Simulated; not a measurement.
# 60-degree dislocation dipole in a C-Si solid solution (shuffle set) (144 atoms): cost and accuracy of settings

One fixed geometry of 60-degree dislocation dipole in a C-Si solid solution (shuffle set) (144 atoms) is solved on a ladder of settings. A setting counts as converged where the r.m.s. difference of forces stays under 1 % of the r.m.s. force.

Program: an electronic-structure code. Level of theory: Kohn-Sham DFT, PBE, PAW (set soft_2), plane waves. Results are calculated unless marked as measured.

**1. Set-up**

The cell holds 144 atoms: 112 C and 32 Si. Cell: a = 29.266 Å, b = 13.868 Å, c = 2.816 Å, α = 92.9°, β = 90.0°, γ = 85.0°. It derives from C and Si. Diamond-structure C lattice (a = 3.9826 Å, the value set for the mixture), x, y, z along [11-2], [111], [1-10], 6 x 2 x 1 period; two opposite 60-degree dislocations along z, half a cell apart on one glide plane, laid by the isotropic elastic field summed over images, cell tilted by half the Burgers vector; 32 of 144 C sites given to Si at random (lattice constant by Vegard's rule between C and Si); minimised with a classical potential.

Before any run, some limits are plain. The cell is under 6 Å thick along one periodic direction, so every atom has periodic images of itself close by, which move with it. The host structure and its lattice constant were typed by rule, without a check against the phase diagram.

**2. Plane-wave single point**

The first run fixes the reference, at a cutoff of 420 eV.

input.yaml reads:

```yaml
crystal:
  lattice:
    - [29.26601, 0.0, 0.0]
    - [1.2194, 13.81408, 0.0]
    - [0.0, -0.14352, 2.81246]
  atoms:
    - { symbol: C, position: [0.90437, 0.02191, 0.62721] }
    - { symbol: C, position: [0.90912, 0.13161, 0.63702] }
    - { symbol: C, position: [0.95543, 0.17706, 0.6287] }
    - { symbol: C, position: [0.95847, 0.29155, 0.634] }
    - { symbol: C, position: [0.81162, 0.99757, 0.11167] }
    - { symbol: Si, position: [0.81365, 0.12623, 0.14638] }
    - { symbol: Si, position: [0.87638, 0.18852, 0.15041] }
    - { symbol: C, position: [0.86807, 0.32892, 0.16456] }
    - { symbol: Si, position: [0.92829, 0.35959, 0.14428] }
    - { symbol: C, position: [0.92619, 0.48944, 0.15137] }
    - { symbol: C, position: [0.74169, 0.02329, 0.59946] }
    - { symbol: C, position: [0.73558, 0.13615, 0.63321] }
    - { symbol: C, position: [0.7802, 0.17816, 0.65679] }
    - { symbol: Si, position: [0.79291, 0.31099, 0.69044] }
    - { symbol: C, position: [0.84775, 0.37026, 0.66846] }
    - { symbol: C, position: [0.84163, 0.48192, 0.68174] }
    - { symbol: C, position: [0.89813, 0.5158, 0.66478] }
    - { symbol: C, position: [0.89469, 0.62432, 0.662] }
    - { symbol: C, position: [0.95397, 0.65855, 0.65316] }
    - { symbol: C, position: [0.96187, 0.77124, 0.65212] }
    - { symbol: Si, position: [0.66477, 0.04534, 0.06124] }
    - { symbol: C, position: [0.63217, 0.17673, 0.11384] }
    - { symbol: Si, position: [0.69795, 0.19306, 0.14694] }
    - { symbol: C, position: [0.68313, 0.3332, 0.18303] }
    - { symbol: Si, position: [0.74266, 0.37433, 0.20895] }
    - { symbol: C, position: [0.76005, 0.50153, 0.22389] }
    - { symbol: C, position: [0.81219, 0.52127, 0.19864] }
    - { symbol: C, position: [0.81027, 0.63403, 0.20045] }
    - { symbol: C, position: [0.86659, 0.65129, 0.18509] }
    - { symbol: Si, position: [0.87862, 0.78227, 0.18616] }
    - { symbol: C, position: [0.93982, 0.81185, 0.15373] }
    - { symbol: Si, position: [0.93335, 0.94974, 0.11644] }
    [... 106 atom lines left out ...]
    - { symbol: C, position: [0.03078, 0.65116, 0.14863] }
    - { symbol: C, position: [0.0391, 0.76098, 0.14237] }
    - { symbol: C, position: [0.09503, 0.80105, 0.16186] }
    - { symbol: C, position: [0.11802, 0.90609, 0.15536] }
    - { symbol: C, position: [0.01405, 0.79181, 0.65118] }
    - { symbol: Si, position: [0.02201, 0.92566, 0.6143] }
kpoints:
  mp_grid: { grid: [1, 1, 5] }
hamiltonian:
  xc: pbe
scf:
  occupations: { method: gaussian, width: 0.05 }
output:
  forces: true
  stress: true
  populations: true
  dos:
    method: { smearing: { sigma: 0.08 } }
    de: 0.1
    projected: { site_lists: { C: [C], Si: [Si] } }
  eigenvalues: true
  write_density: true
  write_potential: true
  volumetric_format: npy
  elf: true
```

On the command line:

```
$ dft run input.yaml --threads 4 --pin off --max-ram 8192MiB --backend cpu --events-out ev --progress --plain --runs-dir out
```

Numbers of over 12 decimals in the logs are rounded to 6 here.

What it wrote:

```text
Engine: dft, aarch64-unknown-linux-gnu
Pseudopotentials: kind: paw
Pseudopotential: C, paw, valence charge 4, recommended cutoff 420 eV (normal), C.paw
Pseudopotential: Si, paw, valence charge 4, recommended cutoff 420 eV (normal), Si.paw
[... 5 lines on functional and potentials left out ...]
Crystal: 144 atoms, lattice volume = 1137.030 Å³
Basis set: ecut = 420 eV, 22287 PW (Γ), exchange–correlation on 400×192×40 points (8 copies of the dense FFT grid, shifted against one another)
Bands: 432, of which v1, the nominal top of the filled ones, is band 288 counted from 1 (287 counted from 0)
Symmetry: 1 space group operations
Space group: P1 (ITA 1), of the structure as read, at distance tolerance 1.0e-4 Å
k-points: 3 of 5 (time reversal used)
[... 5 lines on functional and potentials left out ...]
Initial density: superposition of atomic densities (neutral atoms: chi_scale 0, normalization atom), corrected by the library's trained network
Initial wavefunctions: pseudopotential atomic-orbital guess
Functional: x = pbe(κ = 0.804, μ = 0.219515), c = pbe(β = 0.066725)
SCF iter   1: F=—  HF=-48345.590268 eV  |F-HF|=—  |Δ(HF+E_count)|=         —  Δρ=1.36e-2  dr2=1.31e1  ethr=1.77e-3  ⟨swp⟩=5.7  Hψ=5398  notcnv=0  defer=360
preconditioner: auto → Kerker (q_TF=auto, 2.436 Å⁻¹)  [metal: Δε(μ)=0.041 eV  Ē_g=13.214 eV  σ=0.050 eV  W_gap=0.38  n_scr=252 (ndim 8)  ℏωp=26.4 eV  f_vac=0.000  D(μ)=24.96/eV (n_scr^D=130)]
SCF iter   2: F=—  HF=-48344.942141 eV  |F-HF|=—  |Δ(HF+E_count)|=   6.48e-1  Δρ=7.12e-3  dr2=5.28e0  ethr=1.77e-3  ⟨swp⟩=1.0  Hψ=1491  notcnv=0  defer=366
SCF iter   3: F=—  HF=-48344.577752 eV  |F-HF|=—  |Δ(HF+E_count)|=   3.64e-1  Δρ=7.27e-3  dr2=2.61e0  ethr=9.16e-4  ⟨swp⟩=2.0  Hψ=921  notcnv=0  defer=367
SCF iter   4: F=—  HF=-48344.544784 eV  |F-HF|=—  |Δ(HF+E_count)|=   3.30e-2  Δρ=3.84e-3  dr2=1.34e0  ethr=4.54e-4  ⟨swp⟩=2.0  Hψ=1314  notcnv=0  defer=384
SCF iter   5: F=—  HF=-48344.486889 eV  |F-HF|=—  |Δ(HF+E_count)|=   5.79e-2  Δρ=2.55e-3  dr2=8.27e-1  ethr=2.32e-4  ⟨swp⟩=1.0  Hψ=884  notcnv=0  defer=393
SCF iter   6: F=—  HF=-48344.459442 eV  |F-HF|=—  |Δ(HF+E_count)|=   2.74e-2  Δρ=2.81e-3  dr2=6.73e-1  ethr=1.44e-4  ⟨swp⟩=2.0  Hψ=1091  notcnv=0  defer=410
SCF iter   7: F=—  HF=-48344.450799 eV  |F-HF|=—  |Δ(HF+E_count)|=   8.64e-3  Δρ=1.03e-3  dr2=1.21e-1  ethr=1.17e-4  ⟨swp⟩=1.0  Hψ=1290  notcnv=0  defer=410
SCF iter   8: F=—  HF=-48344.447156 eV  |F-HF|=—  |Δ(HF+E_count)|=   3.64e-3  Δρ=5.60e-4  dr2=4.80e-2  ethr=2.10e-5  ⟨swp⟩=1.0  Hψ=886  notcnv=0  defer=410
SCF iter   9: F=—  HF=-48344.445691 eV  |F-HF|=—  |Δ(HF+E_count)|=   1.47e-3  Δρ=4.53e-4  dr2=2.92e-2  ethr=8.33e-6  ⟨swp⟩=1.7  Hψ=888  notcnv=0  defer=410
SCF iter  10: F=—  HF=-48344.445218 eV  |F-HF|=—  |Δ(HF+E_count)|=   4.73e-4  Δρ=1.73e-4  dr2=1.04e-2  ethr=5.06e-6  ⟨swp⟩=1.0  Hψ=886  notcnv=0  defer=410
SCF iter  11: F=—  HF=-48344.445055 eV  |F-HF|=—  |Δ(HF+E_count)|=   1.62e-4  Δρ=9.96e-5  dr2=3.50e-3  ethr=1.81e-6  ⟨swp⟩=1.0  Hψ=886  notcnv=0  defer=410
SCF iter  12: F=—  HF=-48344.444973 eV  |F-HF|=—  |Δ(HF+E_count)|=   8.27e-5  Δρ=6.91e-5  dr2=1.08e-3  ethr=6.07e-7  ⟨swp⟩=1.3  Hψ=887  notcnv=0  defer=410
SCF iter  13: F=—  HF=-48344.444955 eV  |F-HF|=—  |Δ(HF+E_count)|=   1.74e-5  Δρ=5.41e-5  dr2=3.18e-4  ethr=1.87e-7  ⟨swp⟩=2.0  Hψ=1041  notcnv=0  defer=410
SCF iter  14: F=—  HF=-48344.444943 eV  |F-HF|=—  |Δ(HF+E_count)|=   1.26e-5  Δρ=2.12e-5  dr2=9.87e-5  ethr=5.52e-8  ⟨swp⟩=2.0  Hψ=999  notcnv=0  defer=410
SCF iter  15: F=—  HF=-48344.445055 eV  |F-HF|=—  |Δ(HF+E_count)|=   1.12e-4  Δρ=1.01e-5  dr2=2.14e-5  ethr=1.71e-8  ⟨swp⟩=1.7  Hψ=1162  notcnv=0  defer=410
SCF iter  16: F=—  HF=-48344.445054 eV  |F-HF|=—  |Δ(HF+E_count)|=   5.87e-7  Δρ=6.16e-6  dr2=6.98e-6  ethr=3.71e-9  ⟨swp⟩=2.0  Hψ=907  notcnv=0  defer=410
SCF iter  17: F=—  HF=-48344.445054 eV  |F-HF|=—  |Δ(HF+E_count)|=   2.22e-7  Δρ=3.29e-6  dr2=2.45e-6  ethr=1.21e-9  ⟨swp⟩=2.0  Hψ=911  notcnv=0  defer=410
SCF iter  18: F=—  HF=-48344.445054 eV  |F-HF|=—  |Δ(HF+E_count)|=   6.66e-8  Δρ=2.13e-6  dr2=3.62e-7  ethr=4.25e-10  ⟨swp⟩=1.7  Hψ=893  notcnv=0  defer=410
SCF iter  19: F=—  HF=-48344.445054 eV  |F-HF|=—  |Δ(HF+E_count)|=   2.65e-8  Δρ=1.23e-6  dr2=1.87e-7  ethr=6.29e-11  ⟨swp⟩=2.0  Hψ=1383  notcnv=0  defer=410
SCF iter  20: F=-48344.445054 eV  HF=-48344.445054 eV  |F-HF|=3.01e-8  |Δ(HF+E_count)|=   5.89e-9  Δρ=4.37e-7  dr2=3.11e-8  ethr=1.74e-11  ⟨swp⟩=18.3  Hψ=10353  notcnv=0
SCF 1 converged in 20 iterations: F = -48344.445054 eV  dr2 = 3.11e-8
  greatest PAW one-centre occupation: 0.676 electrons in one spin orbital (limit 2), on the Si atom at site 104 (counted from 0), in its partial waves of l = 0
SCF converged after 20 iterations
Free energy (F): -48344.445054 eV
Harris-Foulkes:  -48344.445054 eV  (|F-HF|=3.01e-8)
Internal energy: -48344.392708 eV  (E = F + TS)
E sigma→0 (E₀):  -48344.418881 eV
Entropy (-TS):   -0.052346 eV (-0.364 meV/atom)
Fermi energy:    12.408123 eV
--- Per-component energies (eV) ---
  E_band       = 2074.210516
  E_kinetic    = 11444.108213
  E_local      = -14835.062179  (includes V_loc(G=0)·N_el)
  E_nonlocal   = 3797.009446
  E_hartree    = 5346.326279
  E_xc         = -7196.022809
  E_vxc        = -8235.282784  (∫ρ·V_xc dr)
  E_paw        = -27496.197839  (= ΣΔE_a)
  E_vpaw       = -789.215812  (= ΣTr[D̂ρ^β])
  E_aug_tail   = 0.001049  (compensation charges beyond the density's cutoff)
  E_ewald      = -19404.554868
  E_smearing   = -0.052346  (= −TS)
  E_closure    = 0.000000  (closes the sum)
  Σ components = -48344.445054   (vs F -48344.445054, Δ=0.00e0)
--- Forces (eV/Å), atoms counted from 1 ---
  atom   1  C     -0.52448055    -2.98786936    -0.25651594
  atom   2  C      0.21059620     1.23724493     0.14432805
  atom   3  C      1.52230648    -0.31098341    -0.09513570
  atom   4  C     -1.81943153     0.37298480     0.03739109
  atom   5  C      2.37172821     0.31543536     0.49079543
  atom   6  Si    -1.55124220    -0.09134136    -0.17052963
  atom   7  Si     1.49204882     1.16324694    -0.14021603
  atom   8  C      2.07771796    -0.54483037    -0.10487289
  atom   9  Si    -0.67629555    -3.32575304     0.12610908
  atom  10  C      0.53513399    -2.46656252    -0.26807792
  atom  11  C     -0.92001768     0.41302416     0.39295668
  atom  12  C     -1.85043338     0.49070512    -0.12495277
  atom  13  C      1.27786230     0.26058126     0.13854999
  atom  14  Si    -0.79871001    -1.93309407    -0.17190185
[...]
atom 143  C     -0.68846305     2.62408981    -0.11143015
  atom 144  Si    -2.11823358    -0.02883114     0.27456430
  max |Σ_I F_I| component: 5.29e-5 eV/Å
--- Stress (GPa, compression-positive) ---
        5.746541      -5.487168      -0.535929
       -5.487168       4.963211       2.447894
       -0.535930       2.447895     -17.580654
  P = ⅓ Tr σ = -2.2903 GPa (-22.903 kbar)
--- Band table (eV) ---
  k-point 0: bands = ["-8.4117", "-8.0813", "-7.8189", "-7.7588", [... 416 levels ...], "18.6062", "18.6606", "18.6725", "18.7104", "18.7580", "18.8206", "18.8381", "18.8906", "18.9080", "18.9420", "18.9752", "19.0374"]
  k-point 1: bands = ["-7.8325", "-7.5056", "-7.2413", "-7.1834", [... 416 levels ...], "18.8931", "18.9117", "18.9634", "19.0085", "19.0409", "19.0877", "19.1220", "19.1591", "19.1953", "19.2230", "19.2536", "19.2676"]
  k-point 2: bands = ["-6.1510", "-5.8449", "-5.5831", "-5.5308", [... 416 levels ...], "19.5251", "19.5835", "19.6010", "19.6168", "19.6726", "19.7297", "19.7427", "19.7761", "19.7986", "19.8512", "19.8777", "19.9021"]
--- Löwdin populations: 144 sites ---
  site symbol       q [e]
     0      C      4.6337
     1      C      4.4078
     2      C      4.4328
[...]
143     Si      3.2158
  spilling = 0.007093 (of n_electrons = 576.000000)
```

It took 8.8 min on 4 threads of Arm Neoverse N1, shared host; peak memory 5.5 GiB.

Reading the cycles: dr2 is the Hartree energy of the density residual (eV), the measure of convergence; HF is the Harris–Foulkes estimate of the energy, which meets the free energy F at convergence.

Numbers from this run:

- free energy: -48344.4451 eV
- free energy per atom: -335.7253 eV/atom
- SCF cycles: 20
- pressure: -2.29 GPa
- r.m.s. force component: 1.002 eV/Å
- longest force: 4.484 eV/Å
- Fermi energy: 12.41 eV
- levels partly filled by over 2 per cent: 7
- spilling of the projection: 0.007093

The r.m.s. force component of 1.0 eV/Å and the pressure of -2.3 GPa set the scale for the differences below.

**3. Functional LDA**

LDA has no gradient correction and tends to overbind.

This step: Kohn-Sham DFT, LDA, PAW (set soft_2), plane waves.

input.yaml, as its differences from that of step 2:

```diff
@@ -10,3 +10,3 @@
 hamiltonian:
-  xc: pbe
+  xc: lda
 scf:
@@ -22,5 +22 @@
   eigenvalues: true
-  write_density: true
-  write_potential: true
-  volumetric_format: npy
-  elf: true
```

What it wrote:

```text
[...]
Crystal: 144 atoms, lattice volume = 1137.030 Å³
Basis set: ecut = 420 eV, 22287 PW (Γ)
Bands: 432, of which v1, the nominal top of the filled ones, is band 288 counted from 1 (287 counted from 0)
Symmetry: 1 space group operations
[...]
k-points: 3 of 5 (time reversal used)
[...]
SCF iter   1: F=—  HF=-46598.842175 eV  |F-HF|=—  |Δ(HF+E_count)|=         —  Δρ=1.48e-2  dr2=1.33e1  ethr=1.77e-3  ⟨swp⟩=5.7  Hψ=5392  notcnv=0  defer=359
[...]
SCF iter  19: F=—  HF=-46597.576289 eV  |F-HF|=—  |Δ(HF+E_count)|=   3.03e-8  Δρ=1.66e-6  dr2=3.70e-7  ethr=1.57e-10  ⟨swp⟩=1.7  Hψ=909  notcnv=0  defer=410
SCF iter  20: F=-46597.576288 eV  HF=-46597.576289 eV  |F-HF|=8.82e-8  |Δ(HF+E_count)|=   1.22e-8  Δρ=8.59e-7  dr2=9.09e-8  ethr=1.74e-11  ⟨swp⟩=13.0  Hψ=7266  notcnv=0
SCF 1 converged in 20 iterations: F = -46597.576288 eV  dr2 = 9.09e-8
[...]
SCF converged after 20 iterations
Free energy (F): -46597.576288 eV
[...]
Internal energy: -46597.524351 eV  (E = F + TS)
E sigma→0 (E₀):  -46597.550320 eV
Entropy (-TS):   -0.051938 eV (-0.361 meV/atom)
Fermi energy:    12.160664 eV
[...]
Σ components = -46597.576288   (vs F -46597.576288, Δ=0.00e0)
--- Forces (eV/Å), atoms counted from 1 ---
  atom   1  C     -0.42491561    -2.89779978    -0.26464792
  atom   2  C      0.28459438     1.16428842     0.13787451
  atom   3  C      1.37967817    -0.26398086    -0.09588160
  atom   4  C     -1.65845267     0.36043601     0.04857705
[...]
atom 144  Si    -2.16317537    -0.01195689     0.30145065
  max |Σ_I F_I| component: 1.01e-4 eV/Å
--- Stress (GPa, compression-positive) ---
       -4.755965      -5.510822      -0.526862
       -5.510822      -5.546198       2.430683
       -0.526862       2.430683     -27.717509
  P = ⅓ Tr σ = -12.6732 GPa (-126.732 kbar)
--- Band table (eV) ---
[...]
--- Löwdin populations: 144 sites ---
  site symbol       q [e]
     0      C      4.6187
     1      C      4.3998
     2      C      4.4232
[...]
143     Si      3.2328
  spilling = 0.006888 (of n_electrons = 576.000000)
```

Wall time 8.2 min (4 threads); peak memory 5.4 GiB; 32 min of CPU time.

Forces differ from the reference by 63 meV/Å r.m.s., 6.3 % of their size; the pressure by -10 GPa.

**4. Cutoff 200 eV**

The basis is cut, and this run measures the price in accuracy. It goes from 420 to 200 eV.

This step: Kohn-Sham DFT, PBE, PAW (set soft_2), plane waves.

input.yaml, the sections that differ from step 3:

```yaml
hamiltonian:
  xc: pbe
output:
  forces: true
  stress: true
  populations: intrinsic
  dos:
    method: { smearing: { sigma: 0.15 } }
    de: 0.1
    projected: { site_lists: { C: [C], Si: [Si] } }
  eigenvalues: true
basis:
  ecutwfc: "200 eV"
# crystal, kpoints, scf: as in step 3
```

What it wrote:

```text
Warning: basis.ecutwfc = 200 eV is below the records' recommended 420 eV, and the density's cutoff is lower with it unless basis.ecutrho_ratio is high enough to keep the records' density cutoff: compare with a run at a higher cutoff
[...]
Crystal: 144 atoms, lattice volume = 1137.030 Å³
Basis set: ecut = 200 eV, 7305 PW (Γ), exchange–correlation on 270×128×30 points (8 copies of the dense FFT grid, shifted against one another)
Bands: 432, of which v1, the nominal top of the filled ones, is band 288 counted from 1 (287 counted from 0)
Symmetry: 1 space group operations
[...]
k-points: 3 of 5 (time reversal used)
[...]
SCF iter   1: F=—  HF=-48183.140561 eV  |F-HF|=—  |Δ(HF+E_count)|=         —  Δρ=4.95e-2  dr2=1.96e1  ethr=1.77e-3  ⟨swp⟩=6.0  Hψ=5395  notcnv=0  defer=297
[...]
SCF iter  20: F=-48180.082105 eV  HF=-48180.082105 eV  |F-HF|=6.52e-8  |Δ(HF+E_count)|=   1.90e-8  Δρ=6.41e-7  dr2=6.74e-8  ethr=1.74e-11  ⟨swp⟩=12.0  Hψ=6701  notcnv=0
SCF 1 converged in 20 iterations: F = -48180.082105 eV  dr2 = 6.74e-8
[...]
SCF converged after 20 iterations
Free energy (F): -48180.082105 eV
[...]
Internal energy: -48180.031424 eV  (E = F + TS)
E sigma→0 (E₀):  -48180.056765 eV
Entropy (-TS):   -0.050681 eV (-0.352 meV/atom)
Fermi energy:    12.656531 eV
[...]
--- Forces (eV/Å), atoms counted from 1 ---
  atom   1  C     -1.23416432    -3.38845883    -0.26329551
  atom   2  C     -0.32432666     1.45409925     0.17559745
  atom   3  C      2.11046706    -0.55120678    -0.08433915
  atom   4  C     -2.31557064     0.43546519    -0.03470140
  atom   5  C      3.07674488     0.40743468     0.53676289
  atom   6  Si    -0.90311893    -0.14493065    -0.15698212
  atom   7  Si     0.97181059     1.32160876    -0.13308814
  atom   8  C      2.56007770    -1.25313253    -0.21525631
  atom   9  Si    -0.75297791    -3.26169644     0.16588829
  atom  10  C      0.39343738    -2.59261387    -0.09693879
  atom  11  C     -1.71701956    -0.10327770     0.21580950
  atom  12  C     -2.59856306     1.13423091    -0.06100391
  atom  13  C      1.61625515     0.70421878     0.14548300
  atom  14  Si    -0.94270300    -1.76460639    -0.15790815
[...]
atom 143  C     -0.54477224     3.06488910    -0.12408953
  atom 144  Si    -1.75186752     0.04372890     0.22390580
  max |Σ_I F_I| component: 1.93e-3 eV/Å
--- Stress (GPa, compression-positive) ---
       25.792992      -4.592985      -0.451859
       -4.592986      27.060693       2.617163
       -0.451859       2.617164       4.153862
  P = ⅓ Tr σ = 19.0025 GPa (190.025 kbar)
--- Band table (eV) ---
[...]
--- intrinsic populations: 144 sites ---
  site symbol       q [e]
     0      C      4.6838
     1      C      4.4357
     2      C      4.4708
[...]
143     Si      3.2492
  spilling = 0.000000 (of n_electrons = 576.000000)
```

Elapsed: 2.9 min, on 4 threads; peak memory 2.5 GiB; 12 min of CPU time.

The program notes that the cutoff lies under the one recommended for these potentials.

Forces differ from the reference by 411 meV/Å r.m.s., 41 % of their size, far over a tolerance of 1 %; the energy by +1141 meV/atom and the pressure by +21 GPa. The setting is coarser than the default on purpose.

(Part 1 of 2 ends here.)

[Logs are printed without paths, hosts, clocks, repeated set-up lines and the standing remarks that a program may print on its own settings, such as how far it seeks lower states.]

[Hosts, paths, dates, database ids (printed as entryN), source tags and the programs' standing remarks are cut or masked in the printed files.]
